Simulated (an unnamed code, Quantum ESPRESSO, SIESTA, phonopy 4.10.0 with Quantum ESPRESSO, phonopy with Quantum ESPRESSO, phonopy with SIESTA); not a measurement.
**CsSnH3 (Pm-3m): converging finite-displacement phonons**

Which setting is enough for the force constants of CsSnH3 (Pm-3m)?

Program: Quantum ESPRESSO 7.5. Level of theory: DFT PBE, plane waves, GBRV ultrasoft pseudopotentials (first level). Results are calculated unless marked as measured.

The structure was built from a prototype and need not be the compound's stable phase.

### 1. The structure

The structure is cubic, space group Pm-3m (No. 221). Conventional cell: a = 4.520 Å, b = 4.520 Å, c = 4.520 Å, α = 90.00°, β = 90.00°, γ = 90.00°. Nearest to Cs lie 12 H at 3.20 Å. Nearest to Sn lie 6 H at 2.26 Å. H has 2 Sn at 2.26 Å and 4 Cs at 3.20 Å and 8 H at 3.20 Å nearest. Farther neighbours are not listed.

### 2. A probe with smearing

A cheap run with smearing and empty bands tells whether the crystal has a gap, which sets the smearing width and the k meshes later on.

This step: DFT PBE, scalar-relativistic, plane waves, PAW; PAW set soft_1 (unnamed code).

File input.yaml:

```yaml
crystal:
  lattice:
    - [4.5202, 0.0, 0.0]
    - [0.0, 4.5202, 0.0]
    - [0.0, 0.0, 4.5202]
  atoms:
    - { symbol: Cs, position: [0.0, 0.0, 0.0] }
    - { symbol: Sn, position: [0.5, 0.5, 0.5] }
    - { symbol: H, position: [0.5, 0.5, 0.0] }
    - { symbol: H, position: [0.5, 0.0, 0.5] }
    - { symbol: H, position: [0.0, 0.5, 0.5] }
kpoints:
  mp_grid: { grid: [4, 4, 4] }
hamiltonian:
  xc: pbe
  pseudopotentials: { kind: paw, paw: { folder: soft_1 } }
scf:
  occupations: { method: gaussian, width: 0.1 }
output:
  forces: true
  stress: true
  eigenvalues: true
```

Run with:

```bash
$ dft run input.yaml --threads 2 --pin off --max-ram 5120MiB --backend cpu --events-out ev --progress --plain --runs-dir out
```

Numbers of over 12 decimals in the logs are rounded to 6 here.

The log of the run:

```text
Engine: dft, aarch64-unknown-linux-gnu
Pseudopotentials: kind: paw
Pseudopotential: Cs, paw, valence charge 9, recommended cutoff 420 eV (normal), soft_1/Cs.paw
Pseudopotential: Sn, paw, valence charge 14, recommended cutoff 420 eV (normal), soft_1/Sn.paw
Pseudopotential: H, paw, valence charge 1, recommended cutoff 420 eV (normal), soft_1/H.paw
Functional definition: PBE
  parameter kappa = 0.804
  parameter beta = 0.066725
  exchange = pbe_x(kappa = kappa, mu = beta*pi^2/3)
  correlation = pbe_c(beta = beta)
Crystal: 5 atoms, lattice volume = 92.358 Å³
Basis set: ecut = 420 eV, 1839 PW (Γ), exchange–correlation on 64×64×64 points (8 copies of the dense FFT grid, shifted against one another)
Bands: 18, of which v1, the nominal top of the filled ones, is band 13 counted from 1 (12 counted from 0)
Symmetry: 48 space group operations
Space group: Pm-3m (ITA 221), of the structure as read, at distance tolerance 4.5e-5 Å
[...]
--- Forces (eV/Å), atoms counted from 1 ---
  atom   1  Cs    -0.00000000     0.00000000    -0.00000000
  atom   2  Sn     0.00000000    -0.00000000     0.00000000
  atom   3  H      0.00000000     0.00000000    -0.00000000
  atom   4  H      0.00000000     0.00000000     0.00000000
  atom   5  H      0.00000000     0.00000000     0.00000000
  max |Σ_I F_I| component: 2.22e-29 eV/Å
--- Stress (GPa, compression-positive) ---
       -0.002149      -0.000000       0.000000
        0.000000      -0.002149      -0.000000
        0.000000       0.000000      -0.002149
  P = ⅓ Tr σ = -0.0021 GPa (-0.021 kbar)
--- Band table (eV; the first three rows and the last of 10) ---
  k-point 0: bands = [... 9 lower, -2.3202, 4.0564, 4.0564, 7.2560, 7.2560, 7.2560, 8.5626, 11.1932, ... 1 higher]
  k-point 1: bands = [... 9 lower, -1.3858, 2.8560, 4.2047, 7.0564, 7.0564, 7.1436, 10.0658, 10.7697, ... 1 higher]
  k-point 2: bands = [... 9 lower, -0.6159, 1.5789, 4.3747, 6.8493, 6.8493, 7.7279, 9.2782, 11.0477, ... 1 higher]
  k-point 9: bands = [... 9 lower, 0.1677, 1.7530, 1.7530, 1.7530, 11.3095, 11.3095, 11.3095, 12.9504, ... 1 higher]
[key lines of the parts left out:]
SCF converged after 8 iterations
Free energy (F): -11742.075804 eV
Fermi energy:    7.013411 eV
```

Wall time 0.71 s (2 threads of Arm Neoverse V2, shared host); peak memory 0.32 GiB.

Numbers from this step:

```
pressure          : -0.002149 GPa
volume per atom   : 18.47 Å³
gap on the k-mesh : 0 eV
```

No gap opens on this mesh, so smearing is kept; the start stands at -0.0021 GPa.

### 3. The level's own cell, Quantum ESPRESSO PBE

A level has its own equilibrium cell, which is sought here; levels that aren't relaxed below take the first one's cell. Plane waves with GBRV ultrasoft potentials: the basis doesn't move with the atoms and converges with the cutoff.

This step: DFT PBE, plane waves, GBRV ultrasoft pseudopotentials (Quantum ESPRESSO 7.5).

File relax.py:

```python
import os
import numpy as np
from ase.io import read, write
from ase.calculators.espresso import Espresso, EspressoProfile
from ase.constraints import FixSymmetry
from ase.optimize import BFGS
from ase.filters import FrechetCellFilter

def calculator(label):
    return Espresso(profile=EspressoProfile(command='mpirun -n 2 pw.x -nk 2', pseudo_dir=os.path.abspath('pseudo')), directory=label,
                    pseudopotentials={'Cs': 'Cs.upf', 'Sn': 'Sn.upf', 'H': 'H.upf'}, kpts=(8, 8, 8),
                    input_data=dict(ecutwfc=54.0, ecutrho=324.0, occupations='smearing', smearing='fd', degauss=0.00735, conv_thr=1e-10,
                                    mixing_beta=0.7, electron_maxstep=200, tprnfor=True, tstress=True))

atoms = read('POSCAR')
atoms.set_constraint(FixSymmetry(atoms, symprec=1e-3))
atoms.calc = calculator('relax')
opt = BFGS(FrechetCellFilter(atoms), trajectory='relax.traj')
if not opt.run(fmax=0.002, steps=80):
    raise RuntimeError('relaxation not converged')
print('cell', atoms.cell.cellpar().round(4), 'volume per atom', round(atoms.get_volume() / len(atoms), 4))
```

File POSCAR:

```
Cs Sn H 
 1.0000000000000000
     4.5202000000000000    0.0000000000000000    0.0000000000000000
     0.0000000000000000    4.5202000000000000    0.0000000000000000
     0.0000000000000000    0.0000000000000000    4.5202000000000000
 Cs  Sn  H  
   1   1   3
Direct
  0.0000000000000000  0.0000000000000000  0.0000000000000000
  0.5000000000000000  0.5000000000000000  0.5000000000000000
  0.5000000000000000  0.5000000000000000  0.0000000000000000
  0.5000000000000000  0.0000000000000000  0.5000000000000000
  0.0000000000000000  0.5000000000000000  0.5000000000000000
```

Run with:

```bash
$ python relax.py
```

The log of the run:

```text
[clock times left out]
Step          Energy          fmax
BFGS:    0    -3071.893163        0.074420
BFGS:    1    -3071.893142        0.072592
BFGS:    2    -3071.891246        0.004561
BFGS:    3    -3071.891721        0.001059
cell [ 4.4835  4.4835  4.4835 90.     90.     90.    ] volume per atom 18.0248
```

The steps of the relaxation:

```tsv
step	energy less that of the first step (eV)	volume (Å³)
1	0.0000	92.36
2	0.0000	92.30
3	0.0019	89.99
4	0.0014	90.12
```

```tsv
conventional cell, symmetrised	before	after	change
a (Å)	4.520	4.483	-0.8 %
b (Å)	4.520	4.483	-0.8 %
c (Å)	4.520	4.483	-0.8 %
volume (Å³/atom)	18.47	18.02	-2.4 %
```

The relaxed structure:

```xyz
5
Lattice="4.4835 0.0000 0.0000 0.0000 4.4835 0.0000 0.0000 0.0000 4.4835" Properties=species:S:1:pos:R:3 pbc="T T T"
Cs    0.0000    0.0000    0.0000
Sn    2.2417    2.2417    2.2417
H     2.2417    2.2417    0.0000
H     2.2417    0.0000    2.2417
H     0.0000    2.2417    2.2417
```

Worked out from the results:

```yaml
volume_per_atom: 18.02 Å³
```

The cutoff is raised for this step, since the stress converges more slowly than the forces and a low one would shrink the cell.

### 4. Forces on displaced atoms, Quantum ESPRESSO PBE (own cell)

At the zone centre all cells move alike, so single atoms of the unit cell are moved, by 0.02 Å along the few directions that symmetry leaves unlike. A plane-wave run of another program serves as the yardstick of the series.

File forces.py:

```python
import os
import numpy as np
from ase.io import read, write
from ase.calculators.espresso import Espresso, EspressoProfile
from glob import glob

def calculator(label):
    return Espresso(profile=EspressoProfile(command='mpirun -n 2 pw.x -nk 2', pseudo_dir=os.path.abspath('pseudo')), directory=label,
                    pseudopotentials={'Cs': 'Cs.upf', 'Sn': 'Sn.upf', 'H': 'H.upf'}, kpts=(8, 8, 8),
                    input_data=dict(ecutwfc=40.0, ecutrho=240.0, occupations='smearing', smearing='fd', degauss=0.00735, conv_thr=1e-10,
                                    mixing_beta=0.7, electron_maxstep=200, tprnfor=True, tstress=False))

forces = []
for name in sorted(glob('POSCAR-*')):
    atoms = read(name, format='vasp')
    atoms.calc = calculator(name.replace('POSCAR', 'disp'))
    forces.append(atoms.get_forces())
    print(name, 'energy', round(atoms.get_potential_energy(), 6), 'eV  largest force', round(float(abs(forces[-1]).max()), 5), 'eV/A', flush=True)
np.save('forces.npy', np.array(forces))
```

File POSCAR:

```
Cs Sn H 
 1.0000000000000000
     4.4834602000000014    0.0000000000000000    0.0000000000000000
     0.0000000000000000    4.4834602000000014    0.0000000000000000
     0.0000000000000000    0.0000000000000000    4.4834602000000014
 Cs  Sn  H  
   1   1   3
Direct
  0.0000000000000000  0.0000000000000000  0.0000000000000000
  0.5000000000000000  0.5000000000000000  0.5000000000000000
  0.5000000000000000  0.5000000000000000  0.0000000000000000
  0.5000000000000000  0.0000000000000000  0.5000000000000000
  0.0000000000000000  0.5000000000000000  0.5000000000000000
```

File displace.py:

```python
import phonopy
from phonopy.interface.calculator import read_crystal_structure, write_supercells_with_displacements

cell, info = read_crystal_structure('POSCAR', interface_mode='vasp')
ph = phonopy.Phonopy(cell, supercell_matrix=[1, 1, 1], primitive_matrix='P')
ph.generate_displacements(distance=0.02)
write_supercells_with_displacements('vasp', ph.supercell, ph.supercells_with_displacements)
ph.save('phonopy_disp.yaml')
print(len(ph.supercells_with_displacements), 'displaced supercells of', len(ph.supercell), 'atoms')
```

Run with:

```bash
$ python displace.py
$ python forces.py
```

The log of the run:

```text
POSCAR-001 energy -3071.766601 eV  largest force 0.03386 eV/A
POSCAR-002 energy -3071.766784 eV  largest force 0.07586 eV/A
POSCAR-003 energy -3071.767314 eV  largest force 0.07649 eV/A
```

The largest force components lie between 0.034 and 0.076 eV/Å. The forces are taken at 40 Ry, well under the cutoff of the relaxation, so they carry a larger basis error.

### 5. From forces to phonons, Quantum ESPRESSO PBE (own cell)

Forces over shifts give the constants, symmetry fills in the rest, and the drift of the forces is removed so that the acoustic modes vanish at Γ.

File phonons.py:

```python
import numpy as np
import phonopy

ph = phonopy.load('phonopy_disp.yaml', produce_fc=False, is_nac=False)
f = np.load('forces.npy')
ph.forces = f - f.mean(axis=1, keepdims=True)
ph.produce_force_constants()
ph.symmetrize_force_constants()
ph.run_qpoints([[0, 0, 0]])
print('THz', np.round(ph.qpoints.frequencies[0], 3))
ph.set_irreps([0, 0, 0], degeneracy_tolerance=0.05)
ph.show_irreps()
```

Run with:

```bash
$ python phonons.py
```

The log of the run:

```text
THz [-36.428 -36.428 -36.428  -0.     -0.      0.      2.44    2.44    2.44
  17.747  17.747  17.747  18.356  18.356  18.356]

-------------------------------
  Irreducible representations
-------------------------------
q-point: [0. 0. 0.]
Point group: m-3m
Point group at q-point: m-3m

Original rotation matrices:

     1         2         3         4         5         6
 --------  --------  --------  --------  --------  --------
  1  0  0  -1  0  0   0 -1  0   0  1  0  -1  0  0   1  0  0
  0  1  0   0 -1  0   1  0  0  -1  0  0   0 -1  0   0  1  0
  0  0  1   0  0 -1   0  0  1   0  0 -1   0  0  1   0  0 -1

     7         8         9        10        11        12
 --------  --------  --------  --------  --------  --------
  0  1  0   0 -1  0   1  0  0  -1  0  0   0 -1  0   0  1  0
 -1  0  0   1  0  0   0 -1  0   0  1  0  -1  0  0   1  0  0
  0  0  1   0  0 -1   0  0 -1   0  0  1   0  0 -1   0  0  1

    13        14        15        16        17        18
 --------  --------  --------  --------  --------  --------
 -1  0  0   1  0  0   0  1  0   0 -1  0   0  0  1   0  0 -1
  0  1  0   0 -1  0   1  0  0  -1  0  0   1  0  0  -1  0  0
  0  0 -1   0  0  1   0  0 -1   0  0  1   0  1  0   0 -1  0

    19        20        21        22        23        24
 --------  --------  --------  --------  --------  --------
  0  0  1   0  0 -1   0  0  1   0  0 -1   0  0  1   0  0 -1
  0 -1  0   0  1  0  -1  0  0   1  0  0   0  1  0   0 -1  0
  1  0  0  -1  0  0   0 -1  0   0  1  0  -1  0  0   1  0  0

    25        26        27        28        29        30
 --------  --------  --------  --------  --------  --------
  0  0 -1   0  0  1   0  0 -1   0  0  1   0  0 -1   0  0  1
  1  0  0  -1  0  0   0 -1  0   0  1  0  -1  0  0   1  0  0
  0 -1  0   0  1  0  -1  0  0   1  0  0   0  1  0   0 -1  0

    31        32        33        34        35        36
 --------  --------  --------  --------  --------  --------
  0  0 -1   0  0  1   0  1  0   0 -1  0   1  0  0  -1  0  0
[...]
37        38        39        40        41        42
 --------  --------  --------  --------  --------  --------
[...]
43        44        45        46        47        48
 --------  --------  --------  --------  --------  --------
[...]
Transformation matrix:

 1.000  0.000  0.000
 0.000  1.000  0.000
 0.000  0.000  1.000

Rotation matrices after transformation matrix:

     E         i        C4        S4       C4^2       sgh
 --------  --------  --------  --------  --------  --------
[...]
C4        S4       C4^2       sgh       C2        sgd
 --------  --------  --------  --------  --------  --------
[...]
C4^2       sgh       C2        sgd       C3        S6
 --------  --------  --------  --------  --------  --------
[...]
C2        sgd       C3        S6        C4        S4
 --------  --------  --------  --------  --------  --------
[...]
C3        S6        C2        sgd       C3        S6
 --------  --------  --------  --------  --------  --------
[...]
C4        S4        C3        S6        C4        S4
 --------  --------  --------  --------  --------  --------
[...]
0  1  0   0 -1  0   0  0  1   0  0 -1   0  0  1   0  0 -1
  1  0  0  -1  0  0   1  0  0  -1  0  0   0 -1  0   0  1  0

    C3        S6        C2        sgd       C3        S6
 --------  --------  --------  --------  --------  --------
  0 -1  0   0  1  0  -1  0  0   1  0  0   0 -1  0   0  1  0
  0  0  1   0  0 -1   0  0  1   0  0 -1   0  0 -1   0  0  1
 -1  0  0   1  0  0   0  1  0   0 -1  0   1  0  0  -1  0  0

    C2        sgd       C3        S6        C4        S4
 --------  --------  --------  --------  --------  --------
 -1  0  0   1  0  0   0  1  0   0 -1  0   1  0  0  -1  0  0
  0  0 -1   0  0  1   0  0 -1   0  0  1   0  0 -1   0  0  1
  0 -1  0   0  1  0  -1  0  0   1  0  0   0  1  0   0 -1  0

Character table:

  1 ( -36.428): T1u
    ( 3,   0.0) ( 3, 180.0) ( 1,   0.0) ( 1, 180.0) ( 1, 180.0) ( 1,   0.0)
    ( 1,   0.0) ( 1, 180.0) ( 1, 180.0) ( 1,   0.0) ( 1, 180.0) ( 1,   0.0)
    ( 1, 180.0) ( 1,   0.0) ( 1, 180.0) ( 1,   0.0) ( 0,   0.0) ( 0,   0.0)
    ( 1, 180.0) ( 1,   0.0) ( 0,   0.0) ( 0,   0.0) ( 1,   0.0) ( 1, 180.0)
    ( 0,   0.0) ( 0,   0.0) ( 1, 180.0) ( 1,   0.0) ( 0,   0.0) ( 0,   0.0)
    ( 1,   0.0) ( 1, 180.0) ( 0,   0.0) ( 0,   0.0) ( 1,   0.0) ( 1, 180.0)
    ( 0,   0.0) ( 0,   0.0) ( 1, 180.0) ( 1,   0.0) ( 0,   0.0) ( 0,   0.0)
    ( 1, 180.0) ( 1,   0.0) ( 0,   0.0) ( 0,   0.0) ( 1,   0.0) ( 1, 180.0)

  4 (  -0.000): T1u
    ( 3,   0.0) ( 3, 180.0) ( 1,   0.0) ( 1, 180.0) ( 1, 180.0) ( 1,   0.0)
    ( 1,   0.0) ( 1, 180.0) ( 1, 180.0) ( 1,   0.0) ( 1, 180.0) ( 1,   0.0)
    ( 1, 180.0) ( 1,   0.0) ( 1, 180.0) ( 1,   0.0) ( 0,   0.0) ( 0,   0.0)
    ( 1, 180.0) ( 1,   0.0) ( 0,   0.0) ( 0,   0.0) ( 1,   0.0) ( 1, 180.0)
    ( 0,   0.0) ( 0,   0.0) ( 1, 180.0) ( 1,   0.0) ( 0,   0.0) ( 0,   0.0)
    ( 1,   0.0) ( 1, 180.0) ( 0,   0.0) ( 0,   0.0) ( 1,   0.0) ( 1, 180.0)
    ( 0,   0.0) ( 0,   0.0) ( 1, 180.0) ( 1,   0.0) ( 0,   0.0) ( 0,   0.0)
    ( 1, 180.0) ( 1,   0.0) ( 0,   0.0) ( 0,   0.0) ( 1,   0.0) ( 1, 180.0)

  7 (   2.440): T1u
[...]
10 (  17.747): T2u
[...]
13 (  18.356): T1u
    ( 3,   0.0) ( 3, 180.0) ( 1,   0.0) ( 1, 180.0) ( 1, 180.0) ( 1,   0.0)
    ( 1,   0.0) ( 1, 180.0) ( 1, 180.0) ( 1,   0.0) ( 1, 180.0) ( 1,   0.0)
    ( 1, 180.0) ( 1,   0.0) ( 1, 180.0) ( 1,   0.0) ( 0,   0.0) ( 0,   0.0)
    ( 1, 180.0) ( 1,   0.0) ( 0,   0.0) ( 0,   0.0) ( 1,   0.0) ( 1, 180.0)
    ( 0,   0.0) ( 0,   0.0) ( 1, 180.0) ( 1,   0.0) ( 0,   0.0) ( 0,   0.0)
    ( 1,   0.0) ( 1, 180.0) ( 0,   0.0) ( 0,   0.0) ( 1,   0.0) ( 1, 180.0)
    ( 0,   0.0) ( 0,   0.0) ( 1, 180.0) ( 1,   0.0) ( 0,   0.0) ( 0,   0.0)
    ( 1, 180.0) ( 1,   0.0) ( 0,   0.0) ( 0,   0.0) ( 1,   0.0) ( 1, 180.0)
```

Numbers from this step:

```yaml
highest_optical_zone_centre_mode_no_lo_to_term: 612.3 cm⁻¹
lowest_optical_zone_centre_mode: -1215 cm⁻¹
```

No LO-TO term; unit eigenvectors of the mass-weighted matrix. Modes at Γ, with each element's share of the kinetic energy (negative means imaginary):

```tsv
mode	frequency (cm⁻¹)	symmetry	Cs %	Sn %	H %
1	-1215.1	T1u	0	0	100
2	-1215.1	T1u	0	0	100
3	-1215.1	T1u	0	0	100
4	0.0	T1u	52	47	1
5	0.0	T1u	52	47	1
6	0.0	T1u	52	47	1
7	81.4	T1u	48	52	1
8	81.4	T1u	48	52	1
9	81.4	T1u	48	52	1
10	592.0	T2u	0	0	100
11	592.0	T2u	0	0	100
12	592.0	T2u	0	0	100
13	612.3	T1u	0	1	99
14	612.3	T1u	0	1	99
15	612.3	T1u	0	1	99
```

Displacements in mode 1 (-1215.1 cm⁻¹), the largest set to 1:
```
Cs1  0.00  0.00  0.00
Sn2  0.00 -0.01  0.00
H3   0.00 -0.06  0.00
H4   0.00  1.00  0.00
H5   0.00 -0.06  0.00
```

Displacements in mode 15 (612.3 cm⁻¹), the largest set to 1:
```
Cs1  0.00  0.00  0.00
Sn2  0.00 -0.01  0.00
H3   0.00  1.00 -0.02
H4   0.00  0.10 -0.15
H5   0.00  1.00 -0.15
```

The lowest optical mode at Γ is imaginary, 1215i cm⁻¹.

### 6. Displaced cells, shift 0.02 Å

A small shift can drown in the noise of the forces and a large one picks up anharmonic terms, so the shift is scanned. Strictly confined atomic orbitals (SZP) keep the basis small; forces then carry an error of the basis and a ripple from the real-space grid.

This step: DFT PBE, numerical atomic orbitals (SZP), PseudoDojo norm-conserving pseudopotentials converted to PSML (SIESTA 5.4.2).

File forces.py:

```python
import os
import numpy as np
from ase.io import read, write
from ase.units import Rydberg
from ase.calculators.siesta import Siesta
from ase.calculators.siesta.parameters import Species
from glob import glob

def calculator(label):
    return Siesta(label='siesta', directory=label, command='mpirun -n 2 siesta < PREFIX.fdf > PREFIX.out', xc='PBE', basis_set='SZP',
                  energy_shift=0.002 * Rydberg, mesh_cutoff=800 * Rydberg, spin='non-polarized', pseudo_path=os.path.abspath('pseudo'), symlink_pseudos=True,
                  species=[Species(symbol=e, basis_set='SZP', pseudopotential=e + '.psml') for e in ['Cs', 'Sn', 'H']],
                  fdf_arguments={'kgrid.MonkhorstPack': ['8 0 0 0.0', '0 8 0 0.0', '0 0 8 0.0'], 'SCF.DM.Tolerance': 1e-6, 'MaxSCFIterations': 200, 'SCF.MustConverge': True,
                                 'ElectronicTemperature': '0.1 eV', 'SCF.Mixer.Weight': 0.2, 'SCF.Mixer.History': 8, 'Diag.ParallelOverK': True,
                                 'Grid.CellSampling': ['0.5 0.5 0.0', '0.5 0.0 0.5', '0.0 0.5 0.5']})

forces = []
for name in sorted(glob('POSCAR-*')):
    atoms = read(name, format='vasp')
    atoms.calc = calculator(name.replace('POSCAR', 'disp'))
    forces.append(atoms.get_forces())
    print(name, 'energy', round(atoms.get_potential_energy(), 6), 'eV  largest force', round(float(abs(forces[-1]).max()), 5), 'eV/A', flush=True)
np.save('forces.npy', np.array(forces))
```

POSCAR is that of step 4.

displace.py is that of step 4.

Run with:

```bash
$ python displace.py
$ python forces.py
```

The log of the run:

```text
POSCAR-001 energy -2826.892134 eV  largest force 0.04881 eV/A
POSCAR-002 energy -2826.89244 eV  largest force 0.06689 eV/A
POSCAR-003 energy -2826.892989 eV  largest force 0.0654 eV/A
```

The largest force components lie between 0.049 and 0.067 eV/Å.

(Part 1 of 3 ends here.)

[Host names and launcher messages were left out of these logs when they were recorded.]

[Logs are printed without paths, hosts, clocks, repeated set-up lines and the standing remarks that a program may print on its own settings, such as how far it seeks lower states.]

[Hosts, paths, dates, database ids (printed as entryN), source tags and the programs' standing remarks are cut or masked in the printed files.]
